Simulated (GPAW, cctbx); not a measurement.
## SiC: deformation density and structure factors from DFT

Aim: compute the bonding part of the density of SiC, find which reflections carry it, and see how it biases an ordinary refinement.

The structure was built from the wurtzite structure type, with a starting volume within about 10 % of a database entry's, and then relaxed; it need not be the stable form. All numbers below are calculated.

### 1. Find the equilibrium geometry

The density hangs on the geometry, so cell and atoms are relaxed first, with the symmetry held. The cutoff is set higher than for the density because stress converges slowly with plane waves.

Settings: GPAW 26.7.0, PBE, 670 eV, 5×5×3 k-points (along the axes of the calculation cell), Fermi–Dirac width 0.05 eV, BFGS to 0.03 eV/Å.

```text
cell
1.0
     3.165692863    0.000000000    0.000000000
    -1.582846432    2.741570440    0.000000000
     0.000000000    0.000000000    5.111295353
Si C
2 2
Direct
0.333333333 0.666666667 0.000000000
0.666666667 0.333333333 0.500000000
0.333333333 0.666666667 0.377000000
0.666666667 0.333333333 0.877000000
```

```console
$ OMP_NUM_THREADS=1 mpirun -n 4 gpaw python run.py > gpaw.log
```

```text
BFGS:    0      -29.832377        0.816712
BFGS:    1      -29.851204        0.707010
BFGS:    2      -29.903794        0.108410
BFGS:    3      -29.904496        0.054285
BFGS:    4      -29.904771        0.052140
BFGS:    5      -29.904830        0.048194
BFGS:    6      -29.904922        0.032502
BFGS:    7      -29.904999        0.012894
cell  3.0986 3.0986 5.0817  90.00 90.00 120.00
volume 42.254 A^3, largest force 0.013 eV/A, largest stress 0.18 GPa
```

After 7 steps the volume has changed by -4.7 % and the energy by -0.073 eV; the largest stress left is 0.18 GPa. It took 23 s on 4 cores of Arm Neoverse N1 (shared host), peak memory 0.73 GiB.

Relaxed structure: P6_3mc (no. 186), a = 3.0986 Å, b = 3.0986 Å, c = 5.0817 Å, α = 90.00°, β = 90.00°, γ = 120.00°.

```
atom  mult.    x    y       z
 Si1      2  1/3  2/3  0.0006
  C1      2  1/3  2/3  0.3764
```

### 2. Density and charge transfer

X-rays see the whole electron density, so the PAW density is rebuilt with its core regions. Subtracting spherical free atoms from the same code cancels the cores and leaves the deformation density Δρ, the part due to bonding.

Settings: PBE, 550 eV, 7×7×4 k-points (along the axes of the calculation cell), Fermi–Dirac width 0.05 eV; primitive cell of 4 atoms.

```console
$ OMP_NUM_THREADS=1 mpirun -n 4 gpaw python run.py > gpaw.log
```

```text
|iter:   1|       0s |  -33.088109 | -0.14 |       |
|iter:   2|       0s |  -32.355628 | -2.06 | -0.57 |
|iter:   3|       1s |  -29.921074 | -0.65 | -0.61 |
...
|iter:   6|       2s |  -29.938971c| -5.14 | -2.68 |
|iter:   7|       3s |  -29.938980c| -6.48 | -3.27 |
|iter:   8|       4s |  -29.938980c| -8.03c| -4.14c|
```

```text
grid (36, 36, 56)  electrons 40.000  moved by bonding 1.312 e
deformation density beyond 0.5 A of the nuclei: max 0.292, min -0.162 e/A^3
atom        x       y       z   Voronoi charge  moment
Si1    0.3333  0.6667  0.0005      0.390       0.00
Si2    0.6667  0.3333  0.5005      0.390       0.00
C 3    0.3333  0.6667  0.3764     -0.390       0.00
C 4    0.6667  0.3333  0.8764     -0.390       0.00
mean inner potential of superposed free atoms 18.961 V
total magnetic moment 0.000 muB
```

Deformation density in a plane through the shortest contact of the Si atom at the origin, in 0.01 e/Å³ (clipped at ±99); x from -1.6 to 3.5 Å, y from 2.4 down to -2.4 Å:

```text
  4   6   2   5  10   5  -1  -4  -5  -5  -6  -6  -5  -2   1   2
 20  23   .   .   .   3  -1  -4  -4  -5  -5  -5  -4  -4  -3  -1
 21  24   .   .   .   3  -1  -4  -4  -4  -4  -5  -5  -5  -4  -3
  6  10  11  24  26  11  -1  -4  -4  -3  -2  -1  -2  -4  -5  -4
 -3   2   8  19  20   5  -6  -3   1   1   2   6   5   0  -4  -5
 -5  -5  -6  -4   0   .  -7   6  16   9   .   9   7   2  -3  -4
 -6  -8 -13 -14   .   .   .  17  29   .   .   .   1   0  -3  -4
 -5  -6  -9 -10  -7   .  -8   7  17  12   .  20  13   3  -3  -4
 -5  -5  -4  -5  -9 -14 -12  -4   3   8  18  28  18   2  -4  -3
 -5  -5  -4  -4  -6  -8  -8  -6  -3  -1   4   9   4  -8  -4   6
 -6  -7  -6  -5  -5  -5  -6  -6  -6  -9 -13   .   .   .   5  22
 -9  -9  -6  -5  -5  -5  -5  -5  -6 -10 -13   .   .   .   5  22
 -7  -4   0   0  -2  -4  -5  -5  -5  -6  -7  -8 -12 -15  -6   6
```

Atoms in or within 0.15 Å of the plane: Si (2.5, -1.8), Si (0.0, 0.0), C (1.9, 0.0), C (-0.6, 1.8) Å. Dots mark points within about 0.45 Å of a nucleus; large values next to them are atomic features.

C gains most (-0.39 e) and Si loses most (+0.39 e), as electronegativity suggests. Such charges fall far short of formal ones, since overlapping free atoms already put density on their neighbours. Along the shortest contact from the Si atom at the map's origin, Si–C at 1.90 Å, Δρ is +0.25 e/Å³ at the midpoint and highest, +0.29, 1.10 Å from Si (points within 0.5 Å of a nucleus left out): a bond charge, the mark of covalency, pulled towards C. At the midpoints of other shortest contacts it is +0.03 (Si–Si, 3.10 Å) and -0.05 (C–C, 3.10 Å) e/Å³. Point values carry grid noise of about 0.01 e/Å³. The run needed 8 iterations, 10 s.

### 3. Structure factors

The Fourier components of Δρ, added to those of the free atoms, give the static X-ray structure factors; the Mott–Bethe relation turns them into the Fourier components V of the potential that fast electrons feel.

```text
static structure factors of the conventional cell: F in electrons, V (Mott-Bethe) in volts
   h  k  l      d  |F| table  |F| free   |F| DFT   change   |V| free  |V| DFT  change %
   1  0  0  2.6835    13.694    13.717    14.228    0.511     4.908    4.509     -8.1
   0  0  2  2.5409    20.836    20.874    21.290    0.416     6.859    6.514     -5.0
   1  0  1  2.3729    12.904    12.924    12.718   -0.206     3.416    3.474      1.7
   1  0  2  1.8450     9.034     9.035     9.099    0.063     2.346    2.316     -1.3
   1  1  0  1.5493    20.632    20.624    20.596   -0.028     5.045    5.052      0.1
   1  0  3  1.4324    16.201    16.185    16.095   -0.090     3.612    3.633      0.6
   2  0  0  1.3417     9.532     9.522     9.200   -0.321     2.046    2.109      3.1
   1  1  2  1.3228    15.429    15.398    15.258   -0.140     2.935    2.968      1.1
   2  0  1  1.2973    10.541    10.501    10.663    0.162     1.503    1.470     -2.2
   0  0  4  1.2704    10.589    10.533    10.672    0.139     0.958    0.937     -2.2
   2  0  2  1.1865     7.262     7.245     7.070   -0.175     1.249    1.282      2.6
   1  0  4  1.1482     5.029     5.001     5.037    0.036     0.429    0.424     -1.2
   2  0  3  1.0518    13.474    13.450    13.515    0.065     2.275    2.267     -0.3
   2  1  0  1.0143     8.003     7.989     8.083    0.094     1.340    1.330     -0.8
```

The largest X-ray change is +0.51 e on 100, 3.7 % of |F|. For electrons V goes as (Z − F)/g², so a change of F counts against Z − F, which is small at low angle and wherever the atoms' terms cancel: |V| of 100 moves by -8.1 % (4.91 to 4.51 V) against +3.7 % in |F|. The last three rows change by 0.09 e or less, against 0.51 e at the top: the effect is concentrated at low angle. The tabulated Hartree–Fock atoms differ from the free DFT atoms by up to 0.06 e, so the choice of reference atom matters too.

### 4. How cheap can the run be?

Cutoff and k-mesh: one is changed at a time, to find what the result needs.

```csv
run,ΔF 100 (e),ΔF 002 (e),ΔF 200 (e),q(C) (e),moved (e),time
550 eV 7×7×4,+0.511,+0.416,-0.321,-0.390,1.312,10 s
250 eV 7×7×4,+0.481,+0.396,-0.362,-0.367,1.252,5.7 s
350 eV 7×7×4,+0.507,+0.413,-0.328,-0.385,1.307,6.7 s
750 eV 7×7×4,+0.511,+0.415,-0.321,-0.390,1.310,10 s
550 eV 3×3×2,+0.537,+0.426,-0.350,-0.402,1.362,6.5 s
550 eV 5×5×3,+0.514,+0.418,-0.324,-0.391,1.319,7.4 s
```

Within 0.01 e of the base on all three: 350 eV 7×7×4, 550 eV 5×5×3 and 750 eV 7×7×4. The largest error, 0.041 e, comes with 250 eV 7×7×4. Times are from shared hosts.

### 5. What a spherical-atom refinement makes of it

Routine crystallography fits spherical atoms. To see the bias, intensities are simulated from tabulated atoms plus the DFT change ΔF, so that bonding alone can misfit (1774 reflections of the full sphere, merged to the counts below, to 0.45 Å, 0.5 % proportional noise plus counting noise, assumed isotropic U as listed, Δρ smeared by the mean U) and refined with cctbx over different ranges.

| range | data | R1 | GooF | U Si1 (true 0.0069) | U C1 (true 0.0085) | largest shift (Å) | Δρ max, min (e/Å³) |
| --- | --- | --- | --- | --- | --- | --- | --- |
| all data | 216 | 0.0064 | 2.58 | 0.0069 | 0.0086 | 0.0003 | 0.17, -0.10 |
| low resolution, d > 0.84 | 43 | 0.0098 | 5.68 | 0.0068 | 0.0087 | 0.0005 | 0.17, -0.08 |
| high order, d < 0.75 | 164 | 0.0039 | 0.94 | 0.0069 | 0.0086 | 0.0003 | 0.04, -0.05 |
| occupancies free, d > 0.7 | 69 | 0.0084 | 4.26 | 0.0068 | 0.0099 | 0.0003 | 0.18, -0.08 |

With all data GooF is 2.58, so the misfit of spherical atoms stands above the noise; the top residual peak lies 0.94 Å from C and 1.08 Å from Si, between them. No U is off by more than 3 s.u. at low resolution. With Si1 held at 1 and the scale free, the other occupancies refine to C1 1.037(0.014), within three s.u. of full.

### 6. Answer

Bonding moves 1.31 e in the primitive cell of SiC and changes the structure factors of the conventional cell in the table above by at most 0.51 e (100, 3.7 %). The shortest bond, Si–C, has Δρ = +0.25 e/Å³ at its midpoint, a covalent bond charge. Within 0.01 e of the base on all three: 350 eV 7×7×4, 550 eV 5×5×3 and 750 eV 7×7×4. The largest error, 0.041 e, comes with 250 eV 7×7×4. With all data GooF is 2.58, so the misfit of spherical atoms stands above the noise. Limits: static density, frozen cores, no spin–orbit coupling.

[Outputs are excerpts: Python notices, other lines and further rows are left out; steps that failed or that the build refused (PBEsol, TPSS) are not shown.]

[Logs are printed without paths, hosts, clocks, repeated set-up lines and the standing remarks that a program may print on its own settings, such as how far it seeks lower states.]
